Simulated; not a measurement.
# Quasiparticle gap of WSO (2H monolayer (Janus)), part 2 of 2

Aim: the quasiparticle gap of WSO (2H monolayer (Janus)), starting from PBE.

PBE, then G0W0 on it, plane waves, PAW. Known limits of the many-body steps: not at the basis limit; coarse mesh for a sheet; no spin-orbit coupling.

So far. Step 2 (Bands along the symmetry lines): The gap is indirect, with the least direct gap 0.77 eV higher.

## 3. G0W0 on the 6×6×1 mesh

Now the one-shot GW correction: screening in the RPA, then the self-energy of the levels asked for. This step takes PAW set soft_1 files.

This step: G0W0 on PBE, plane waves, PAW; PAW set soft_1.

input.yaml reads:

```yaml
crystal:
  lattice:
    - [3.0054232082, 0.0, 0.0]
    - [-1.5027116041, 2.6027728474, 0.0]
    - [0.0, 0.0, 28.8]
  atoms:
    - { symbol: W, position: [0.3333333333, 0.6666666667, 0.5081420806] }
    - { symbol: O, position: [0.6666666667, 0.3333333333, 0.5486219072] }
    - { symbol: S, position: [0.6666666667, 0.3333333333, 0.4513780928] }
  periodic: [true, true, false]
kpoints:
  mp_grid: { grid: [6, 6, 1] }
hamiltonian:
  xc: pbe
  pseudopotentials: { kind: paw, paw: { folder: soft_1 } }
scf:
  occupations: { method: fixed }
  convergence: { dr2_threshold: 1.0e-10 }
gw:
  n_empty_bands: 436
  ecut_chi: 90.0
  qp_bands: [v2, c2]
  qp_kpoints: band_edges
  screening: { model: contour_deformation }
```

The run is started by

```sh
$ dft run input.yaml --threads 4 --pin off --max-ram 17510MiB --backend cpu --events-out ev --progress --plain --runs-dir out
```

Numbers of over 12 decimals in the logs are rounded to 6 here.

The log of the run:

```text
[...]
Crystal: 3 atoms, lattice volume = 225.286 Å³
Basis set: ecut = 420 eV, 4249 PW (Γ)
Bands: 17, of which v1, the nominal top of the filled ones, is band 13 counted from 1 (12 counted from 0)
Symmetry: 6 space group operations
[...]
k-points: 7 of 36 (time reversal used)
[...]
SCF iter   1: F=—  HF=-11858.377556 eV  |F-HF|=—  |Δ(HF+E_count)|=         —  Δρ=5.16e-2  dr2=7.16e0  ethr=3.10e-3  ⟨swp⟩=7.6  Hψ=833  notcnv=0  defer=13
[...]
SCF iter  15: F=-11856.779041 eV  HF=-11856.779041 eV  |F-HF|=9.09e-12  |Δ(HF+E_count)|=  5.46e-12  Δρ=7.94e-8  dr2=9.74e-12  ethr=1.00e-12  ⟨swp⟩=11.9  Hψ=752  notcnv=0
SCF 1 converged in 15 iterations: F = -11856.779041 eV  dr2 = 9.74e-12
[...]
NSCF: frozen V_eff on 7 k-points
G₀W₀ screening: q 1/7
[... further progress lines ...]
SCF converged after 15 iterations
Free energy (F): -11856.779041 eV
[...]
Internal energy: -11856.779041 eV  (E = F + TS)
E sigma→0 (E₀):  -11856.779041 eV
Fermi energy:    -5.611191 eV
[...]
--- Band table (eV; the first three rows and the last of 7) ---
  k-point 0: bands = [... 9 lower, -9.1025, -7.8372, -7.8372, -5.6112, -3.2735, -3.2735, -2.7456, -2.7456]
  k-point 1: bands = [... 9 lower, -9.4380, -8.3977, -8.1493, -6.1939, -3.5708, -3.3060, -3.0152, -2.1725]
  k-point 2: bands = [... 9 lower, -10.5803, -8.5974, -8.1271, -7.1536, -3.5074, -3.1008, -2.2908, -1.2633]
  k-point 6: bands = [... 9 lower, -10.6434, -9.8195, -8.8183, -6.5573, -4.0577, -2.4784, -1.6219, -0.8719]
--- G₀W₀: contour deformation, 7 samples at zero and on the imaginary axis and 2 off it, 36 q-points, 436 empty bands' worth ---
  eigenvalues of the whole cell's RPA ε∞ on this k-mesh (on a slab, of 1 + 4πα/V) = 1.1440, 3.2190, 3.2190; static W/v taken at q = 0 is 0.519335
  gw.qp_kpoints: band_edges: 7 of 7 stored k-points solved, in 1 pass; an edge of the gap read off the rows below is read off those points alone
    ik  band        ε_KS         Σx   Σc(E_QP)       V_xc       Z   E_QP_lin       E_QP  E_QP is
     0    12     -7.8372   -21.0715     1.7984   -18.9124  0.7326    -8.2001    -8.1979  root
     0    13     -5.6112   -20.7834     1.2757   -19.3022  0.7346    -5.8173    -5.8166  root
     0    14     -3.2735   -16.6365    -3.8242   -21.2758  0.7328    -2.4413    -2.4584  root
     0    15     -3.2735   -16.6365    -3.8242   -21.2758  0.7328    -2.4413    -2.4584  root
     1    12     -8.1493   -20.5167     1.8220   -18.2875  0.7316    -8.5606    -8.5566  root
     1    13     -6.1939   -21.4629     1.5678   -19.6679  0.7307    -6.4220    -6.4210  root
     1    14     -3.5708   -14.3207    -3.7501   -18.7586  0.7412    -2.8712    -2.8830  root
     1    15     -3.3060   -16.0770    -3.7308   -20.5565  0.7316    -2.5428    -2.5574  root
     2    12     -8.1271   -20.6152     2.2073   -17.9702  0.7315    -8.5701    -8.5648  root
     2    13     -7.1536   -20.9758     1.9479   -18.7188  0.7245    -7.4652    -7.4627  root
     2    14     -3.5074   -14.0562    -4.0081   -18.7343  0.7393    -2.8255    -2.8375  root
     2    15     -3.1008   -16.2423    -4.2159   -21.1762  0.7314    -2.3682    -2.3827  root
     3    12     -7.9445   -20.8920     2.4699   -17.9903  0.7321    -8.3814    -8.3763  root
     3    13     -6.9487   -20.8925     2.0212   -18.5459  0.7308    -7.2768    -7.2741  root
     3    14     -3.0905   -14.3349    -4.4161   -19.4150  0.7293    -2.4121    -2.4266  root
     3    15     -2.6225   -17.0642    -4.6659   -22.4489  0.7221    -1.8866    -1.9036  root
     4    12     -8.2464   -20.3028     2.6074   -17.1955  0.7244    -8.7531    -8.7463  root
     4    13     -6.8622   -21.4955     1.8308   -19.3913  0.7278    -7.1374    -7.1356  root
     4    14     -3.8170   -14.3135    -3.6930   -18.6689  0.7441    -3.1443    -3.1547  root
     4    15     -2.9706   -15.5924    -4.2647   -20.5594  0.7263    -2.2525    -2.2684  root
     5    12     -8.5884   -21.6671     3.2987   -17.8852  0.7092    -9.0781    -9.0716  root
     5    13     -6.8294   -20.6384     1.4699   -18.8597  0.7352    -7.1402    -7.1381  root
     5    14     -3.5009   -15.4386    -3.8960   -20.0002  0.7340    -2.8235    -2.8355  root
     5    15     -2.6462   -15.4665    -4.5148   -20.7213  0.7267    -1.8877    -1.9061  root
     6    12     -8.8183   -22.6662     3.6843   -18.5404  0.6971    -9.2656    -9.2598  root
     6    13     -6.5573   -20.0562     0.8984   -18.8674  0.7419    -6.8493    -6.8477  root
     6    14     -4.0577   -16.2960    -3.7113   -20.6418  0.7397    -3.4142    -3.4234  root
     6    15     -2.4784   -13.5900    -4.3247   -18.6833  0.7332    -1.6905    -1.7098  root
```

It took 93 s on 4 threads of Intel Xeon 6975P-C (Granite Rapids), shared host; peak memory 3.5 GiB.

This step gave:

- bands summed: 449
- plane waves in the screening matrix: 447
- q-points in the mesh: 36
- G0W0 gap on the mesh: 2.393 eV
- k of the valence top: 0, 0, 0
- k of the conduction bottom: 0.3333, 0.3333, 0
- starting gap on the mesh: 1.553 eV
- Z at the valence top: 0.7346
- Z at the conduction bottom: 0.7397
- least direct G0W0 gap on the computed points: 3.358 eV

The gap on the mesh goes from 1.55 eV to 2.39 eV, a correction of +0.84 eV. Between the two edge states, bare exchange in place of the xc potential would open the gap by 5.83 eV, and correlation takes back 4.99 eV.

Limits: finite bands, cutoff and mesh; coarse mesh for a sheet; no spin-orbit coupling. v1 is the top filled band, c1 the lowest empty one. Levels before and after the correction, in eV, zero at the valence-band top of each column:

```csv
,conduction bottom,valence top
Kohn-Sham,1.55,0.00
G0W0,2.39,0.00
```

```csv
,level,occupation,energy (eV)
Kohn-Sham,Γ v2,2,-2.226
Kohn-Sham,Γ v1,2,0.000
Kohn-Sham,Γ c1-c2,0,2.338
Kohn-Sham,(0.333 0.333 0) v2,2,-3.207
Kohn-Sham,(0.333 0.333 0) v1,2,-0.946
Kohn-Sham,(0.333 0.333 0) c1,0,1.553
Kohn-Sham,(0.333 0.333 0) c2,0,3.133
G0W0,Γ v2,2,-2.381
G0W0,Γ v1,2,0.000
G0W0,Γ c1-c2,0,3.358
G0W0,(0.333 0.333 0) v2,2,-3.443
G0W0,(0.333 0.333 0) v1,2,-1.031
G0W0,(0.333 0.333 0) c1,0,2.393
G0W0,(0.333 0.333 0) c2,0,4.107
```

How the two edges are built up, in eV (the quasiparticle level is the starting level plus Σx plus Σc less Vxc):

```csv
run,edge,start,Σx,Σc,Vxc,Z,QP
G0W0,valence top,-5.61,-20.78,1.28,-19.30,0.73,-5.82
G0W0,conduction bottom,-4.06,-16.30,-3.71,-20.64,0.74,-3.42
```

## 4. Spin-orbit coupling

Spin-orbit coupling can split or shift the edges; a non-collinear run measures by how much.

This step: DFT, PBE with spin-orbit coupling, plane waves, PAW; PAW set soft_1.

input.yaml reads:

```yaml
crystal:
  lattice:
    - [3.0054232082, 0.0, 0.0]
    - [-1.5027116041, 2.6027728474, 0.0]
    - [0.0, 0.0, 28.8]
  atoms:
    - { symbol: W, position: [0.3333333333, 0.6666666667, 0.5081420806] }
    - { symbol: O, position: [0.6666666667, 0.3333333333, 0.5486219072] }
    - { symbol: S, position: [0.6666666667, 0.3333333333, 0.4513780928] }
  periodic: [true, true, false]
kpoints:
  mp_grid: { grid: [9, 9, 1] }
  band_path:
    path:
      - [0, 0, 0]
      - [0.5, 0, 0]
      - [0.3333333333333, 0.3333333333333, 0]
      - [0, 0, 0]
    npoints: 10
hamiltonian:
  xc: pbe
  pseudopotentials: { kind: paw_fr, paw: { folder: soft_1 } }
scf:
  occupations: { method: fixed }
  n_extra_bands: 10
magnetization:
  noncollinear: true
  spin_orbit: true
output:
  eigenvalues: true
```

The log of the run:

```text
[...]
non-collinear run that drives no moment, with spin-orbit: no starting moment large enough to seed its density (crystal.atoms[].spin), no starting occupations that ask for one, no magnetisation constraint and no magnetic field, so the semilocal B_xc is pinned to zero
Crystal: 3 atoms, lattice volume = 225.286 Å³
Basis set: ecut = 420 eV, 4249 PW (Γ)
Bands: 36, of which v1, the nominal top of the filled ones, is band 26 counted from 1 (25 counted from 0)
Symmetry: 6 space group operations + 6 with time reversal
[...]
k-points: 12 of 81 (time reversal used)
Projection manifold: j_resolved (fully-relativistic pseudo-atomic orbitals)
[...]
SCF iter   1: F=—  HF=-11883.042730 eV  |F-HF|=—  |Δ(HF+E_count)|=         —  Δρ=5.20e-2  dr2=7.28e0  dr2_m=0.00e0 (ungated)  ethr=3.10e-3  |M|=0.00e0 ∫|m|=0.00e0 μB  |m|>n=0.0e0 m-floor=0.0e0 τ_xc=0.0e0  β_m=0.30  ⟨swp⟩=8.2  Hψ=2838  notcnv=0  defer=69
[...]
SCF iter  11: F=-11881.398071 eV  HF=-11881.398071 eV  |F-HF|=4.90e-8  |Δ(HF+E_count)|=   2.02e-7  Δρ=4.97e-6  dr2=6.16e-8  dr2_m=0.00e0 (ungated)  ethr=3.85e-10  |M|=0.00e0 ∫|m|=0.00e0 μB  |m|>n=0.0e0 m-floor=0.0e0 τ_xc=0.0e0  ⟨swp⟩=28.1  Hψ=4728  notcnv=0
SCF 1 converged in 11 iterations: F = -11881.398071 eV  dr2 = 6.16e-8
[...]
SCF converged after 11 iterations
Magnetization: |M| = 0.0000 μB,  M = (+0.0000, +0.0000, +0.0000) μB
Absolute magnetization: 0.0000 μB (∫|m|)
  site 0: m = (+0.0000, +0.0000, +0.0000) μB, |m| = 0.0000 μB  (R = 0.86 Å)
  site 1: m = (+0.0000, +0.0000, +0.0000) μB, |m| = 0.0000 μB  (R = 0.86 Å)
  site 2: m = (+0.0000, +0.0000, +0.0000) μB, |m| = 0.0000 μB  (R = 0.98 Å)
Free energy (F): -11881.398071 eV
[...]
Internal energy: -11881.398071 eV  (E = F + TS)
E sigma→0 (E₀):  -11881.398071 eV
Fermi energy:    -5.607890 eV
[...]
--- Band table (eV; the first three rows and the last of 12) ---
  k-point 0: bands = [... 22 lower, -7.8244, -7.8244, -5.6079, -5.6079, -3.3514, -3.3514, -3.2411, -3.2411, ... 6 higher]
  k-point 1: bands = [... 22 lower, -8.0357, -7.9672, -5.8535, -5.8473, -3.6073, -3.4999, -3.2424, -3.1380, ... 6 higher]
  k-point 2: bands = [... 22 lower, -8.2409, -8.1605, -6.6182, -6.5798, -3.8208, -3.6109, -3.3196, -3.2590, ... 6 higher]
  k-point 11: bands = [... 22 lower, -8.8516, -8.7915, -6.7519, -6.3537, -4.0879, -4.0806, -2.5341, -2.4506, ... 6 higher]
  ° read free of the cell's end (the report's vacuum.weakly_bound_levels)
```

Wall time 13 s (4 threads); peak memory 1 GiB; 46 s of CPU time.

Numbers from this step:

| Item | Value |
| --- | --- |
| filled bands | 26 |
| gap | 1.520 eV |
| valence top at | Γ |
| conduction bottom at | K |
| least direct gap | 2.183 eV |
| cell height | 28.80 Å |
| thickness between outer atoms | 2.801 Å |
| ionisation potential (top face) | 6.413 eV |
| electron affinity (top face) | 4.893 eV |

The gap stands −0.03 eV against PBE.

With spin-orbit coupling the PBE gap goes from 1.553 eV to 1.520 eV, a change of −0.033 eV, read at the same corners and edge points and on the mesh. Added to the G0W0 gap, 2.393 eV, it gives 2.360 eV.

## 5. Outcome

- PBE gap: 1.55 eV, indirect
- G0W0 gap on the mesh: 2.39 eV, from k = Γ to k = (0.333, 0.333, 0.000)
- with the spin-orbit change: 2.36 eV
- GW settings: 6×6×1 mesh, 436 empty bands, screening to 90 eV, PAW set soft_1 files
- known limits: not at the basis limit; coarse mesh for a sheet

G0W0 changes the gap by +0.84 eV, from 1.55 eV to 2.39 eV on the mesh: the valence edge shifts by −0.21 eV and the conduction edge by +0.63 eV on the run's own scale; in a sheet such absolute shifts are far from their band limit. Z is 0.73 and 0.74 at the edges, as usual for well-defined quasiparticles. The GW step took 93 s, about 34 times the 2.7 s of the PBE step. Bands and cutoff are finite, so the gap is not at the basis limit. The miss can reach some tenths of an eV and take either sign; the mesh is an error of its own. The mesh in the plane is coarse for a sheet; gap and any exciton binding can still move on denser ones.

[Paths, hosts, dates, memory and timing lines, banners, echoed tables and standing remarks are left out of the program output.]

[Logs are printed without paths, hosts, clocks, repeated set-up lines and the standing remarks that a program may print on its own settings, such as how far it seeks lower states.]

[Runs of the session that timed out or met a known fault of the program may be left out.]

[Cells called generated may have been cut or substituted from an entry of the Crystallography Open Database or the Materials Project.]

[Hosts, paths, dates, database ids (printed as entryN), source tags and the programs' standing remarks are cut or masked in the printed files.]
